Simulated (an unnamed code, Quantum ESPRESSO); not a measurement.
# MgH2 (invented, CdI2 type): band edges in two programs

Wanted: the same band-edge quantities of MgH2 (invented, CdI2 type) from two programs at one cell.

Main program and level: Quantum ESPRESSO 7.5 and the unnamed code; DFT LDA, scalar-relativistic, plane waves, GBRV ultrasoft pseudopotentials, in the first sound run; inputs show where later runs differ.

### Step 1. The structure

It takes space group P-3m1 (No. 164, trigonal). Conventional cell: a = 2.967 Å, b = 2.967 Å, c = 4.184 Å, α = 90.00°, β = 90.00°, γ = 120.00°. Nearest to Mg lie 6 H at 1.95 Å. H has 3 Mg at 1.95 Å nearest. Farther neighbours are not listed.

### Step 2. Ground state, Quantum ESPRESSO

The self-consistent density of the unstrained cell, on which its band runs build.

Input file scf.in:

```
&CONTROL
  calculation = 'scf'
  prefix      = 'x'
  outdir      = './tmp'
  pseudo_dir  = './pseudo'
  tprnfor     = .true.
  tstress     = .true.
/
&SYSTEM
  ibrav       = 0
  nat         = 3
  ntyp        = 2
  ecutwfc     = 45.0
  ecutrho     = 270.0
  occupations = 'fixed'
  nbnd        = 8
/
&ELECTRONS
  conv_thr         = 1.0d-12
  mixing_beta      = 0.7
  electron_maxstep = 100
/
ATOMIC_SPECIES
 Mg     24.3050  Mg.upf
 H       1.0080  H.upf
CELL_PARAMETERS angstrom
     2.967122935    0.000000000    0.000000000
    -1.483561467    2.569603838    0.000000000
     0.000000000    0.000000000    4.183560122
ATOMIC_POSITIONS crystal
 Mg     0.000000000   0.000000000   0.000000000
 H      0.333333333   0.666666667   0.223590571
 H      0.666666667   0.333333333   0.776409429
K_POINTS automatic
 9 9 4 0 0 0
```

Run with:

```console
$ OMP_NUM_THREADS=1 mpirun -n 4 pw.x -nk 4 -in scf.in > scf.out
```

The program printed:

```text
Program PWSCF v.7.5

     This program is part of the open-source Quantum ESPRESSO suite
     for quantum simulation of materials; please cite
         "P. Giannozzi et al., J. Phys.:Condens. Matter 21 395502 (2009);
         "P. Giannozzi et al., J. Phys.:Condens. Matter 29 465901 (2017);
         "P. Giannozzi et al., J. Chem. Phys. 152 154105 (2020);
     in publications or presentations arising from this work. More details at

     Message from routine setup:
     using ibrav=0 with symmetry is DISCOURAGED, use correct ibrav instead

     G-vector sticks info
     --------------------
     sticks:   dense  smooth     PW     G-vecs:    dense   smooth      PW
     Sum         583     379    121                16187     8763    1567

     Using Slab Decomposition

     bravais-lattice index     =            0
     lattice parameter (alat)  =       5.6070  a.u.
     unit-cell volume          =     215.2506 (a.u.)^3
     number of atoms/cell      =            3
     number of atomic types    =            2
     number of electrons       =        12.00
     number of Kohn-Sham states=            8
     kinetic-energy cutoff     =      45.0000  Ry
     charge density cutoff     =     270.0000  Ry
     scf convergence threshold =      1.0E-12
     mixing beta               =       0.7000
     number of iterations used =            8  plain     mixing
     Exchange-correlation=  SLA  PZ   NOGX NOGC
                           (   1   1   0   0   0   0   0)

     celldm(1)=   5.607050  celldm(2)=   0.000000  celldm(3)=   0.000000
     celldm(4)=   0.000000  celldm(5)=   0.000000  celldm(6)=   0.000000

     crystal axes: (cart. coord. in units of alat)
               a(1) = (   1.000000   0.000000   0.000000 )
               a(2) = (  -0.500000   0.866025   0.000000 )
               a(3) = (   0.000000   0.000000   1.409972 )

     reciprocal axes: (cart. coord. in units 2 pi/alat)
               b(1) = (  1.000000  0.577350 -0.000000 )
               b(2) = (  0.000000  1.154701  0.000000 )
               b(3) = (  0.000000 -0.000000  0.709234 )

     PseudoPot. # 1 for Mg read from file:
     ./pseudo/Mg.upf
     Pseudo is Ultrasoft, Zval = 10.0
     Using radial grid of  821 points,  7 beta functions with:
                l(1) =   0
                l(2) =   0
                l(3) =   0
                l(4) =   1
                l(5) =   1
                l(6) =   2
                l(7) =   2
     Q(r) pseudized with  8 coefficients,  rinner =    1.200   1.200   1.200
                                                       1.200   1.200

     PseudoPot. # 2 for H  read from file:
     ./pseudo/H.upf
     Pseudo is Ultrasoft, Zval =  1.0
     Using radial grid of  615 points,  2 beta functions with:
                l(1) =   0
                l(2) =   0
     Q(r) pseudized with  8 coefficients,  rinner =    0.700

     atomic species   valence    mass     pseudopotential
     Mg               10.00    24.30500     Mg( 1.00)
     H                 1.00     1.00800     H ( 1.00)

     12 Sym. Ops., with inversion, found

   Cartesian axes

     site n.     atom                  positions (alat units)
         1        Mg     tau(   1) = (   0.0000000   0.0000000   0.0000000  )
         2        H      tau(   2) = (  -0.0000000   0.5773503   0.3152564  )
         3        H      tau(   3) = (   0.5000000   0.2886751   1.0947155  )

     number of k points=    43
                       cart. coord. in units 2pi/alat
        k(    1) = (   0.0000000   0.0000000   0.0000000), wk =   0.0061728
        k(    2) = (   0.0000000   0.0000000   0.1773085), wk =   0.0123457
        k(    3) = (   0.0000000   0.0000000  -0.3546170), wk =   0.0061728
        k(    4) = (   0.0000000   0.1283001   0.0000000), wk =   0.0370370
        k(    5) = (   0.0000000   0.1283001   0.1773085), wk =   0.0370370
        k(    6) = (   0.0000000   0.1283001  -0.3546170), wk =   0.0370370
        k(    7) = (   0.0000000   0.2566001   0.0000000), wk =   0.0370370
        k(    8) = (   0.0000000   0.2566001   0.1773085), wk =   0.0370370
        k(    9) = (   0.0000000   0.2566001  -0.3546170), wk =   0.0370370
        k(   10) = (   0.0000000   0.3849002   0.0000000), wk =   0.0370370
        k(   11) = (   0.0000000   0.3849002   0.1773085), wk =   0.0370370
        k(   12) = (   0.0000000   0.3849002  -0.3546170), wk =   0.0370370
        k(   13) = (   0.0000000   0.5132002   0.0000000), wk =   0.0370370
        k(   14) = (   0.0000000   0.5132002   0.1773085), wk =   0.0370370
        k(   15) = (   0.0000000   0.5132002  -0.3546170), wk =   0.0370370
        k(   16) = (   0.1111111   0.1924501   0.0000000), wk =   0.0370370
[...]
k(   36) = (   0.3333333   0.5773503  -0.3546170), wk =   0.0123457
        k(   37) = (   0.0000000   0.1283001  -0.1773085), wk =   0.0370370
        k(   38) = (   0.0000000   0.2566001  -0.1773085), wk =   0.0370370
        k(   39) = (   0.0000000   0.3849002  -0.1773085), wk =   0.0370370
        k(   40) = (   0.0000000   0.5132002  -0.1773085), wk =   0.0370370
        k(   41) = (  -0.1111111   0.3207501  -0.1773085), wk =   0.0740741
        k(   42) = (  -0.1111111   0.4490502  -0.1773085), wk =   0.0740741
        k(   43) = (  -0.2222222   0.5132002  -0.1773085), wk =   0.0740741

     Dense  grid:    16187 G-vectors     FFT dimensions: (  30,  30,  45)

     Smooth grid:     8763 G-vectors     FFT dimensions: (  24,  24,  36)

     Initial potential from superposition of free atoms

     starting charge      11.6998, renormalised to      12.0000
     Starting wfcs are    7 randomized atomic wfcs +    1 random wfcs

     per-process dynamical memory:    19.0 Mb

     Self-consistent Calculation

     iteration #  1     ecut=    45.00 Ry     beta= 0.70
     Davidson diagonalization with overlap
     ethr =  1.00E-02,  avg # of iterations =  5.2

     total energy              =    -127.33616003 Ry
     estimated scf accuracy    <       0.27426660 Ry

     iteration #  2     ecut=    45.00 Ry     beta= 0.70
     Davidson diagonalization with overlap
     ethr =  2.29E-03,  avg # of iterations =  2.0

     total energy              =    -127.38804860 Ry
     estimated scf accuracy    <       0.00738405 Ry

     iteration #  3     ecut=    45.00 Ry     beta= 0.70
     Davidson diagonalization with overlap
     ethr =  6.15E-05,  avg # of iterations =  3.1

     total energy              =    -127.38898527 Ry
     estimated scf accuracy    <       0.00020040 Ry

     iteration #  4     ecut=    45.00 Ry     beta= 0.70
     Davidson diagonalization with overlap
     ethr =  1.67E-06,  avg # of iterations =  3.0

     total energy              =    -127.38899068 Ry
     estimated scf accuracy    <       0.00000815 Ry

     iteration #  5     ecut=    45.00 Ry     beta= 0.70
     Davidson diagonalization with overlap
     ethr =  6.79E-08,  avg # of iterations =  1.3

     total energy              =    -127.38899106 Ry
     estimated scf accuracy    <       0.00000008 Ry

     iteration #  6     ecut=    45.00 Ry     beta= 0.70
     Davidson diagonalization with overlap
     ethr =  6.77E-10,  avg # of iterations =  2.0

     total energy              =    -127.38899108 Ry
     estimated scf accuracy    <          2.8E-09 Ry

     iteration #  7     ecut=    45.00 Ry     beta= 0.70
     Davidson diagonalization with overlap
     ethr =  2.36E-11,  avg # of iterations =  1.7

     total energy              =    -127.38899108 Ry
     estimated scf accuracy    <          6.9E-11 Ry

     iteration #  8     ecut=    45.00 Ry     beta= 0.70
     Davidson diagonalization with overlap
     ethr =  5.76E-13,  avg # of iterations =  2.1

     End of self-consistent calculation

          k = 0.0000 0.0000 0.0000 (  1079 PWs)   bands (ev):

   -71.7222 -39.1774 -39.1254 -39.1254  -5.4138   0.7236   6.4149  14.3362

          k = 0.0000 0.0000 0.1773 (  1091 PWs)   bands (ev):

   -71.7222 -39.1778 -39.1254 -39.1254  -5.0523  -0.6418   8.5933  14.4714

          k = 0.0000 0.0000-0.3546 (  1072 PWs)   bands (ev):

   -71.7222 -39.1779 -39.1254 -39.1254  -4.5096  -1.8690  11.6277  13.2978

          k = 0.0000 0.1283 0.0000 (  1089 PWs)   bands (ev):

   -71.7215 -39.1765 -39.1325 -39.1271  -5.1562   0.8603   6.6766  11.8786

          k = 0.0000 0.1283 0.1773 (  1089 PWs)   bands (ev):

   -71.7215 -39.1767 -39.1325 -39.1271  -4.7972  -0.4528   8.6516  12.3564

          k = 0.0000 0.1283-0.3546 (  1078 PWs)   bands (ev):

   -71.7215 -39.1769 -39.1325 -39.1271  -4.2579  -1.6544  10.6139  13.1366

          k = 0.0000 0.2566 0.0000 (  1102 PWs)   bands (ev):

   -71.7197 -39.1739 -39.1505 -39.1313  -4.3997   1.1788   7.3867   9.0192

          k = 0.0000 0.2566 0.1773 (  1091 PWs)   bands (ev):

   -71.7197 -39.1742 -39.1505 -39.1313  -4.0502   0.0554   8.1823  10.2633

          k = 0.0000 0.2566-0.3546 (  1084 PWs)   bands (ev):

   -71.7197 -39.1744 -39.1505 -39.1313  -3.5246  -1.0433   8.3458  11.1686

          k = 0.0000 0.3849 0.0000 (  1090 PWs)   bands (ev):

   -71.7176 -39.1714 -39.1705 -39.1361  -3.2057   1.2599   6.6649   8.9111

          k = 0.0000 0.3849 0.1773 (  1090 PWs)   bands (ev):

   -71.7176 -39.1715 -39.1706 -39.1361  -2.8787   0.5895   6.4136   8.7870

          k = 0.0000 0.3849-0.3546 (  1104 PWs)   bands (ev):

   -71.7176 -39.1717 -39.1706 -39.1361  -2.3923  -0.2050   6.1083   8.3908

          k = 0.0000 0.5132 0.0000 (  1104 PWs)   bands (ev):

   -71.7162 -39.1842 -39.1691 -39.1393  -1.7966   0.4712   6.0791   9.1333

          k = 0.0000 0.5132 0.1773 (  1096 PWs)   bands (ev):

   -71.7162 -39.1841 -39.1693 -39.1392  -1.5221   0.4105   5.5415   7.1523

          k = 0.0000 0.5132-0.3546 (  1088 PWs)   bands (ev):

   -71.7162 -39.1841 -39.1696 -39.1392  -1.1417   0.2485   4.9899   6.1528

          k = 0.1111 0.1925 0.0000 (  1106 PWs)   bands (ev):

   -71.7203 -39.1747 -39.1445 -39.1307  -4.6489   1.0926   7.1791   9.9729

          k = 0.1111 0.1925 0.1773 (  1096 PWs)   bands (ev):

[...]
k = 0.1111 0.1925-0.3546 (  1074 PWs)   bands (ev):

[...]
k = 0.1111 0.3208 0.0000 (  1093 PWs)   bands (ev):

[...]
k = 0.1111 0.3208 0.1773 (  1097 PWs)   bands (ev):

[...]
k = 0.1111 0.3208-0.3546 (  1094 PWs)   bands (ev):

[...]
k = 0.1111 0.4491 0.0000 (  1102 PWs)   bands (ev):

[...]
k = 0.1111 0.4491 0.1773 (  1101 PWs)   bands (ev):

[...]
k = 0.1111 0.4491-0.3546 (  1098 PWs)   bands (ev):

[...]
k = 0.1111 0.5774 0.0000 (  1102 PWs)   bands (ev):

[...]
k = 0.1111 0.5774 0.1773 (  1098 PWs)   bands (ev):

[...]
k = 0.1111 0.5774-0.3546 (  1102 PWs)   bands (ev):

[...]
k = 0.2222 0.3849 0.0000 (  1092 PWs)   bands (ev):

[...]
k = 0.2222 0.3849 0.1773 (  1099 PWs)   bands (ev):

[...]
k = 0.2222 0.3849-0.3546 (  1100 PWs)   bands (ev):

[...]
k = 0.2222 0.5132 0.0000 (  1116 PWs)   bands (ev):

[...]
k = 0.2222 0.5132 0.1773 (  1107 PWs)   bands (ev):

[...]
k = 0.2222 0.5132-0.3546 (  1106 PWs)   bands (ev):

[...]
k = 0.3333 0.5774 0.0000 (  1134 PWs)   bands (ev):

[...]
k = 0.3333 0.5774 0.1773 (  1107 PWs)   bands (ev):

[...]
k = 0.3333 0.5774-0.3546 (  1104 PWs)   bands (ev):

   -71.7153 -39.1682 -39.1675 -39.1675   0.1685   0.1685   6.7281   6.7282

          k = 0.0000 0.1283-0.1773 (  1089 PWs)   bands (ev):

   -71.7215 -39.1767 -39.1325 -39.1271  -4.7970  -0.4520   8.5832  12.4282

          k = 0.0000 0.2566-0.1773 (  1091 PWs)   bands (ev):

   -71.7197 -39.1742 -39.1505 -39.1313  -4.0489   0.0645   7.6499  11.0853

          k = 0.0000 0.3849-0.1773 (  1090 PWs)   bands (ev):

   -71.7176 -39.1716 -39.1705 -39.1361  -2.8771   0.6318   5.7893   9.7194

          k = 0.0000 0.5132-0.1773 (  1096 PWs)   bands (ev):

   -71.7162 -39.1841 -39.1693 -39.1392  -1.5266   0.4555   5.0985   7.6755

          k =-0.1111 0.3208-0.1773 (  1097 PWs)   bands (ev):

   -71.7183 -39.1722 -39.1621 -39.1367  -3.3319   0.4712   6.7672  10.2647

          k =-0.1111 0.4491-0.1773 (  1101 PWs)   bands (ev):

   -71.7166 -39.1775 -39.1698 -39.1420  -2.0303   0.7371   5.3999   8.6417

          k =-0.2222 0.5132-0.1773 (  1107 PWs)   bands (ev):

   -71.7156 -39.1765 -39.1685 -39.1541  -0.9566   0.5554   5.7964   7.6302

     highest occupied, lowest unoccupied level (ev):     1.3373    4.9899

!    total energy              =    -127.38899108 Ry
     estimated scf accuracy    <          3.4E-13 Ry

     The total energy is the sum of the following terms:
     one-electron contribution =    -117.86430771 Ry
     hartree contribution      =      56.59602032 Ry
     xc contribution           =     -17.83847940 Ry
     ewald contribution        =     -48.28222429 Ry

     convergence has been achieved in   8 iterations

     Forces acting on atoms (cartesian axes, Ry/au):

     atom    1 type  1   force =     0.00000000    0.00000000    0.00000000
     atom    2 type  2   force =     0.00000000    0.00000000    0.00000266
     atom    3 type  2   force =     0.00000000    0.00000000   -0.00000266

     Total force =     0.000004     Total SCF correction =     0.000000

     Computing stress (Cartesian axis) and pressure

          total   stress  (Ry/bohr**3)                   (kbar)     P=       -0.20
  -0.00000060   0.00000000   0.00000000           -0.09        0.00        0.00
   0.00000000  -0.00000060   0.00000000            0.00       -0.09        0.00
  -0.00000000  -0.00000000  -0.00000284           -0.00       -0.00       -0.42

     Writing all to output data dir ./tmp/x.save/ :
     XML data file, charge density, pseudopotentials, collected wavefunctions

   JOB DONE.
```

It took 3.4 s on 4 MPI ranks of Intel Xeon Platinum 8488C (Sapphire Rapids), shared host; peak memory 0.09 GiB.

A gap read on the k-mesh alone can miss the band edges.

This step gave:

```yaml
free_energy: -1733.2155 eV
energy_per_atom: -577.7385 eV
volume_per_atom: 10.63 Å³
pressure: -0.02 GPa
gap_on_the_ground_state_mesh: 3.653 eV
```

At this level the gap is 3.65 eV on the k-mesh of the self-consistent run, which can miss the band edges.

(Continued in part 2 of 4.)

[Launcher and loader lines and one remark on files are left out of these logs.]

[Logs are printed without paths, hosts, clocks, repeated set-up lines and the standing remarks that a program may print on its own settings, such as how far it seeks lower states.]

[Hosts, paths, dates, database ids (printed as entryN), source tags and the programs' standing remarks are cut or masked in the printed files.]
